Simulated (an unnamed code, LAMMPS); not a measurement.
# Li+ TFSI- in tetrahydrofuran and diglyme at 350 K (88 atoms): cheaper and dearer calculations compared, part 3 of 4

One fixed geometry of Li+ TFSI- in tetrahydrofuran and diglyme at 350 K (88 atoms) is solved on a ladder of settings. A setting counts as converged where the r.m.s. difference of forces stays under 1 % of the r.m.s. force.

unnamed code; Kohn-Sham DFT, PBE+D3(BJ), PAW (set soft_2), plane waves.

The cell: 22 C, 12 O, 44 H, 1 N, 2 S, 6 F and 1 Li. The network of contacts between molecules at the start is that of the classical potential that made the cell. The density was typed from a rule of thumb and may lie off the real one at this temperature. Only the Γ point is sampled in the main run, in a cell whose shortest periodic width is 10 Å.

So far. Step 10 (Support functions high): The refusal is over memory: the job needs 8.71 GiB where 8.00 GiB were allowed.

## Step 11: Cutoff 250 eV

The basis is cut, and this run measures the price in accuracy. It goes from 420 to 250 eV.

This step: Kohn-Sham DFT, PBE+D3(BJ), PAW (set soft_2), plane waves (unnamed code).

input.yaml reads:

```yaml
crystal:
  lattice:
    - [9.98506, 0.0, 0.0]
    - [0.0, 9.98506, 0.0]
    - [0.0, 0.0, 9.98506]
  atoms:
    [... the 88 atom lines of step 3 ...]
kpoints:
  mp_grid: { grid: [1, 1, 1] }
hamiltonian:
  xc: pbe
  dispersion: d3bj
scf:
  occupations: { method: fixed }
output:
  forces: true
  stress: true
  populations: true
  dos:
    method: { smearing: { sigma: 0.08 } }
    de: 0.1
    projected: { site_lists: { C: [C], F: [F], H: [H], Li: [Li], "N": ["N"] } }
  eigenvalues: true
basis:
  ecutwfc: "250 eV"
```

Started as:

```bash
dft run input.yaml --threads 4 --pin off --max-ram 8192MiB --backend cpu --events-out ev --progress --plain --runs-dir out
```

Numbers of over 12 decimals in the logs are rounded to 6 here.

What it wrote:

```text
Warning: basis.ecutwfc = 250 eV is below the records' recommended 420 eV, and the density's cutoff is lower with it unless basis.ecutrho_ratio is high enough to keep the records' density cutoff: compare with a run at a higher cutoff
[...]
Crystal: 88 atoms, lattice volume = 995.525 Å³
Basis set: ecut = 250 eV, 8925 PW (Γ), exchange–correlation on 108×108×108 points (8 copies of the dense FFT grid, shifted against one another)
Bands: 221, of which v1, the nominal top of the filled ones, is band 133 counted from 1 (132 counted from 0)
Symmetry: 1 space group operations
[...]
k-points: 1
[...]
SCF iter   1: F=—  HF=-20210.808733 eV  |F-HF|=—  |Δ(HF+E_count)|=         —  Δρ=4.00e-2  dr2=4.79e0  ethr=1.77e-3  ⟨swp⟩=4.0  Hψ=828  notcnv=0  defer=81
[...]
SCF iter  11: F=-20209.448426 eV  HF=-20209.448426 eV  |F-HF|=6.48e-9  |Δ(HF+E_count)|=  5.75e-10  Δρ=1.59e-6  dr2=2.85e-8  ethr=3.76e-11  ⟨swp⟩=17.0  Hψ=1462  notcnv=0
SCF 1 converged in 11 iterations: F = -20209.448426 eV  dr2 = 2.85e-8
[...]
SCF converged after 11 iterations
Free energy (F): -20209.448426 eV
[...]
Internal energy: -20209.448426 eV  (E = F + TS)
E sigma→0 (E₀):  -20209.448426 eV
Fermi energy:    -0.146427 eV
[...]
--- Forces (eV/Å), atoms counted from 1 ---
  atom   1  C      0.28100838    -0.10774296     3.97465399
  atom   2  O     -1.78546933     1.47471474    -0.02286235
  atom   3  C     -0.04076992     0.45767756    -0.99464075
  atom   4  C      1.65147903    -1.07606097    -2.21040960
  atom   5  O     -1.42534855     0.65172374     1.39456326
  atom   6  C      0.31729607    -1.74103710    -0.02391342
  atom   7  C     -0.69100239    -0.09373029    -0.84956135
  atom   8  O      1.11760187     2.09289724     2.15797392
  atom   9  C     -0.25593072    -0.80018095    -2.20933961
  atom  10  H     -0.91227482    -1.25971582    -2.47603743
  atom  11  H      0.55451239     0.82377325    -0.24573700
  atom  12  H      0.22674109     0.12116868    -0.28977667
  atom  13  H     -0.07983349    -0.93551521     0.03224004
  atom  14  H      0.56936183     0.13769854    -0.07831764
[...]
atom  87  H      0.31512961     0.35235191     0.06690065
  atom  88  Li     0.23955557    -0.36938820    -0.18360062
  max |Σ_I F_I| component: 1.31e-4 eV/Å
--- Stress (GPa, compression-positive) ---
        3.686084      -1.013588       0.203919
       -1.013589       5.119164       0.751413
        0.203919       0.751414       3.304784
  P = ⅓ Tr σ = 4.0367 GPa (40.367 kbar)
--- Band table (eV) ---
[...]
--- Löwdin populations: 88 sites ---
  site symbol       q [e]
     0      C      4.2471
     1      O      6.4034
     2      C      4.0313
[...]
87     Li      2.2440
  spilling = 0.013954 (of n_electrons = 266.000000)
```

It took 5.1 s on 4 threads of Arm Neoverse V2, shared host; peak memory 0.64 GiB; 19 s of CPU time.

The program notes that the cutoff lies under the one recommended for these potentials.

Forces differ from the reference by 333 meV/Å r.m.s., 35 % of their size, far over a tolerance of 1 %; the energy by +646 meV/atom, the pressure by +2.5 GPa and the gap by -0.058 eV. The setting is coarser than the default on purpose.

## Step 12: Functional HSE06+D3(BJ)

HSE06 mixes in a quarter of exact exchange at short range, which counters self-interaction, at a higher cost. Besides, the parameters of the dispersion term change with the functional.

This step: Kohn-Sham DFT, HSE06+D3(BJ), PAW (set soft_2), plane waves (unnamed code).

input.yaml, the sections that differ from step 11:

```yaml
hamiltonian:
  xc: hse06
  dispersion: d3bj
output:
  forces: true
  stress: true
  populations: intrinsic
  dos:
    method: { smearing: { sigma: 0.15 } }
    de: 0.1
    projected: { site_lists: { C: [C], F: [F], H: [H], Li: [Li], "N": ["N"] } }
  eigenvalues: true
# crystal, kpoints, scf: as in step 11
# basis: removed
```

What it wrote:

```text
Warning: output.stress: scf.convergence.dr2_threshold = 1e-7 eV (the SCF's general default) is looser than the 1.6e-9 eV advised for a printed stress (1e-10 eV for each atom of the cell: 88, of which 16 are counted). What an SCF threshold leaves in a stress goes as its square root, and in the free energy as the threshold itself, and one threshold admits the most on a small cell: [...]
Warning: output.stress: scf.exx.energy_threshold = 1e-6 eV is looser than the 1.6e-7 eV advised for a stress under a hybrid functional (1e-8 eV for each atom of the cell: 88, of which 16 are counted). Every SCF of the exchange loop can meet its threshold on dr2 while the loop round them stops early: [...]
exact exchange: scf.exx.singularity resolves to wigner_seitz, which cuts the screened interaction at the faces of the exchange supercell's Wigner-Seitz cell, so that each pair interacts once, at the shortest of its separations (the periodic images that this leaves out come, [...]
[...]
davidson cushion auto → on  (no smearing: the cushion is to keep the highest requested band from converging to the state above it; pin scf.eigensolver.cushion to override)
Crystal: 88 atoms, lattice volume = 995.525 Å³
Basis set: ecut = 420 eV, 19549 PW (Γ), exchange–correlation on 144×144×144 points (8 copies of the dense FFT grid, shifted against one another)
Bands: 221, of which v1, the nominal top of the filled ones, is band 133 counted from 1 (132 counted from 0)
Symmetry: 1 space group operations
[...]
k-points: 1
[...]
SCF iter   1: F=—  HF=-20265.899150 eV  |F-HF|=—  |Δ(HF+E_count)|=         —  Δρ=6.37e-3  dr2=7.41e-1  ethr=1.77e-3  ⟨swp⟩=10.0  Hψ=1217  notcnv=0
[...]
iter 5 solved again at ethr=2.42e-7 eV; its pass at ethr=4.04e-6 eV (dr2=6.43e-4 eV) is discarded
SCF iter   5: F=-20265.640031 eV  HF=-20265.640156 eV  |F-HF|=1.25e-4  |Δ(HF+E_count)|=   1.64e-3  Δρ=3.26e-4  dr2=6.52e-4  ethr=2.42e-7  ⟨swp⟩=3.0  Hψ=1100  notcnv=0
SCF 1 stopped early in 5 iterations: F = -20265.640031 eV  dr2 = 6.52e-4
[...]
Exchange kernel: α = 0.2500, screened, ω = 0.2079 Å⁻¹, Wigner–Seitz truncation, v(0) = 905.0697 eV·Å³, q-mesh 1×1×1, nearest image of the exchange supercell L = 9.99 Å, pair-density grid 50×50×50, without the augmentation charges, whose exchange is taken in its separable form (sized by the pseudopotential files, 72×72×72 at the most)
Frozen-core exchange: fock
SCF iter   1: F=—  HF=-20265.047266 eV  |F-HF|=—  |Δ(HF+E_count)|=         —  Δρ=6.77e-3  dr2=3.99e-1  ethr=2.45e-6  ⟨swp⟩=10.0  Hψ=1320  notcnv=0
[...]
SCF iter   7: F=—  HF=-20264.990848 eV  |F-HF|=—  |Δ(HF+E_count)|=   4.42e-4  Δρ=6.89e-5  dr2=4.09e-5  ethr=8.69e-8  ⟨swp⟩=4.0  Hψ=767  notcnv=0
SCF iter   8: F=-20264.990835 eV  HF=-20264.990839 eV  |F-HF|=3.46e-6  |Δ(HF+E_count)|=   9.78e-6  Δρ=2.88e-5  dr2=1.11e-5  ethr=1.33e-8  ⟨swp⟩=3.0  Hψ=564  notcnv=0
SCF 2 stopped early in 8 iterations: F = -20264.990835 eV  dr2 = 1.11e-5
  Residual-converged pass: ⟨swp⟩=4.0  Hψ=538  notcnv=0  max |occ|·‖R‖ = 6.2e-6 eV (tolerance 6.7e-6 eV)  dr2=1.11e-5  dr2_onsite=2.80e-7  max |Δocc| = 0.0e0
[...]
hybrid outer 1: dexx = +8.426e-2 eV, tail = 8.87e-5 eV
[...]
Frozen-core exchange: fock
SCF iter   1: F=—  HF=-20264.990424 eV  |F-HF|=—  |Δ(HF+E_count)|=         —  Δρ=5.06e-5  dr2=2.10e-5  ethr=1.67e-7  ⟨swp⟩=7.0  Hψ=602  notcnv=0
[...]
SCF iter   5: F=-20264.990420 eV  HF=-20264.990420 eV  |F-HF|=2.63e-9  |Δ(HF+E_count)|=   1.71e-9  Δρ=7.99e-7  dr2=5.22e-9  ethr=6.58e-12 (applied; sched 5.81e-12)  ⟨swp⟩=3.0  Hψ=615  notcnv=0
SCF 3 converged in 5 iterations: F = -20264.990420 eV  dr2 = 5.22e-9
[...]
hybrid outer 2: dexx = +1.357e-6 eV, tail = 2.35e-8 eV, Δε = 1.46e-3 eV (about 2.62e-5 eV left of the loop's levels), ΔF = 1.25e-2 eV/Å (tail 9.82e-4)
hybrid SCF converged: 2 outer / 13 inner (+5 warm-up), last move |dexx| = 1.36e-6 eV, tail = 2.35e-8 eV
[...]
Free energy (F): -20264.990420 eV
Frozen-core exchange: fock
[...]
Internal energy: -20264.990420 eV  (E = F + TS)
E sigma→0 (E₀):  -20264.990420 eV
Fermi energy:    -1.392957 eV
[...]
Σ components = -20264.990420   (vs F -20264.990420, Δ=0.00e0)
--- Forces (eV/Å), atoms counted from 1 ---
  atom   1  C      0.75466989    -0.71222247     4.69771004
  atom   2  O     -1.30554444     1.99364521    -1.64862410
  atom   3  C     -0.69896677     0.56159122    -0.04019488
  atom   4  C      0.91336709    -1.84112377    -2.20002248
[...]
atom  88  Li     0.27135825    -0.39480747    -0.18671485
  max |Σ_I F_I| component: 5.68e-4 eV/Å
--- Stress (GPa, compression-positive) ---
       -2.711493      -0.764902       0.095767
       -0.764903       0.108407       1.067773
        0.095766       1.067773      -1.300667
  P = ⅓ Tr σ = -1.3013 GPa (-13.013 kbar)
--- Band table (eV) ---
[...]
--- intrinsic populations: 88 sites ---
  site symbol       q [e]
     0      C      4.3141
     1      O      6.4568
     2      C      4.0933
[...]
87     Li      2.2438
  spilling = 0.000000 (of n_electrons = 266.000000)
```

Wall time 1.7 min (4 threads); peak memory 2.1 GiB; 6.4 min of CPU time.

The program notes that the exchange threshold is loose for the stress and the SCF threshold is loose for the stress.

Forces differ from the reference by 302 meV/Å r.m.s., 32 % of their size; the pressure by -2.8 GPa and the gap by +1.6 eV. It took 1.7 min and 18 cycles; the reference's time can't be set against it, since the two runs asked for unlike analyses.

Numbers from this run:

```yaml
free_energy: -20264.9904 eV
free_energy_per_atom: -230.2840 eV/atom
scf_cycles: 18
pressure: -1.301 GPa
r_m_s_force_component: 1.043 eV/Å
longest_force: 4.811 eV/Å
fermi_energy: -1.393 eV
spacing_of_highest_filled_and_lowest_empty_level: 5.708 eV
```

Length of the force by element and coordination:

```
element  coordination  atoms  mean length of the force (eV/Å)  spread  least   most
      C           all     22                             2.21    1.06  0.803   4.81
      F           all      6                             1.93   0.646   1.24   3.00
      H           all     44                             1.06   0.531  0.255   2.68
     Li           all      1                            0.514       0  0.514  0.514
      N           all      1                             2.52       0   2.52   2.52
      O           all     12                             1.67   0.514   1.01   2.90
      O             1      2                             1.76   0.379   1.38   2.13
      O             2      8                             1.50   0.376   1.01   2.11
      O             3      2                             2.25   0.646   1.61   2.90
      S           all      2                             3.53  0.0716   3.46   3.60
```

Intrinsic-atomic-orbital charges by element and coordination:

```
element  coordination  atoms  mean charge (e)  spread   least    most
      C           all     22           -0.120   0.254  -0.367   0.641
      F           all      6           -0.282  0.0068  -0.293  -0.273
      H           all     44            0.169  0.0149   0.134   0.203
     Li           all      1            0.756       0   0.756   0.756
      N           all      1            -1.10       0   -1.10   -1.10
      O           all     12           -0.597   0.230  -0.943  -0.410
      O             1      2           -0.914   0.023  -0.937  -0.891
      O             2      8           -0.556   0.216  -0.943  -0.410
      O             3      2           -0.444  0.0125  -0.457  -0.432
      S           all      2             2.20  5.0e-4    2.20    2.20
```

Density of states as counts of states in windows of 1 eV (from the Fermi level), total and the larger projections:

```
from (eV)  to (eV)  total  C p  H s  F p  C s
      -14      -13    5.3  0.5  1.1  0.1  2.8
      -13      -12    8.5  0.7  1.9  0.8  2.8
      -12      -11    4.9  1.0  0.8  0.8  1.0
      -11      -10   13.8  3.0  1.8  4.3  1.8
      -10       -9   12.4  2.9  2.1  2.1  2.4
       -9       -8    3.7  0.8  0.3  0.2  0.0
       -8       -7   22.2  8.3  2.6  4.0  0.2
       -7       -6   29.1  9.1  3.2  8.4  0.2
       -6       -5   26.0  8.0  3.8  8.8  0.2
       -5       -4   16.3  7.1  3.8  0.7  0.2
       -4       -3   23.2  8.1  3.7  0.6  0.2
       -3       -2   24.3  8.9  4.5  0.4  0.3
       -2       -1   10.9  1.9  1.6  0.0  0.1
       -1        0    9.7  1.2  1.9  0.0  0.0
        0        1    0.9  0.1  0.2  0.0  0.0
        1        5    0.0  0.0  0.0  0.0  0.0
```

With fixed occupations the program's Fermi level is the highest filled level; weight inside the gap is the broadening of levels at its edges.

Between -26 and -14 eV lie 41 more states.

The stored curve holds about 252 of the 266 electrons; the rest, give or take the few that broadening carries across the Fermi level, lie in deeper levels below its range.

Not all projections were asked for or kept, so they needn't add up to the total.

The levels nearest the highest filled one (over half full), pooled over k-points and spins:

```
level less the highest filled one (eV)  occupation
                                 -1.04           2
                                -0.751           2
                                -0.609           2
                                -0.425           2
                                -0.218           2
                                     0           2
                                  5.71           0
                                  6.07           0
                                  6.29           0
                                  6.51           0
                                  6.60           0
                                  6.78           0
```

Runs without a result: support functions high (refused); support functions high (refused).

## Step 13: Cost against change

Differences are against the plane-wave reference (Kohn-Sham DFT, PBE+D3(BJ), PAW (set soft_2), plane waves), whose r.m.s. force component is 0.953 eV/Å. Energies are set beside the reference only for runs with its functional, potentials and electron count. The program adds a Pulay correction for the finite basis to its stress, so pressure follows the cutoff otherwise than in a code without one. Times are for 4 threads of Arm Neoverse V2, shared host. The reference's time includes ELF and grids, which some other runs skip.

```
                                      run  Δ force, r.m.s. (meV/Å)  share of r.m.s. force (%)  Δ energy (meV/atom)  Δ pressure (GPa)  Δ gap (eV)  cycles     time  host memory (GiB)
                                reference                        -                          -                    -                 -           -      10    9.4 s                1.1
rPW86 exchange with PBE correlation+rVV10                      136                       14.3                    -             0.696      -0.162      11     17 s                1.4
                             k-mesh 2×2×2                     3.21                      0.337                0.353           -0.0012      6.0e-4      10     65 s                4.8
             own harder PAW set (1050 eV)                     9.42                      0.989                    -            0.0193      0.0064      16     50 s                3.8
                 support functions medium                     5.44                      0.571                -4.28           -0.0307      7.0e-4      16    2 min                2.5
                            cutoff 500 eV                     4.28                      0.449                -2.77           -0.0177      0.0014      10     10 s                1.3
                            cutoff 250 eV                      333                       35.0                  646              2.52     -0.0581      11    5.1 s               0.64
                  functional HSE06+D3(BJ)                      302                       31.7                    -             -2.82        1.63      18  1.7 min                2.1
```

(Continued in part 4 of 4.)

[Logs are printed without paths, hosts, clocks, repeated set-up lines and the standing remarks that a program may print on its own settings, such as how far it seeks lower states.]

[Hosts, paths, dates, database ids (printed as entryN), source tags and the programs' standing remarks are cut or masked in the printed files.]
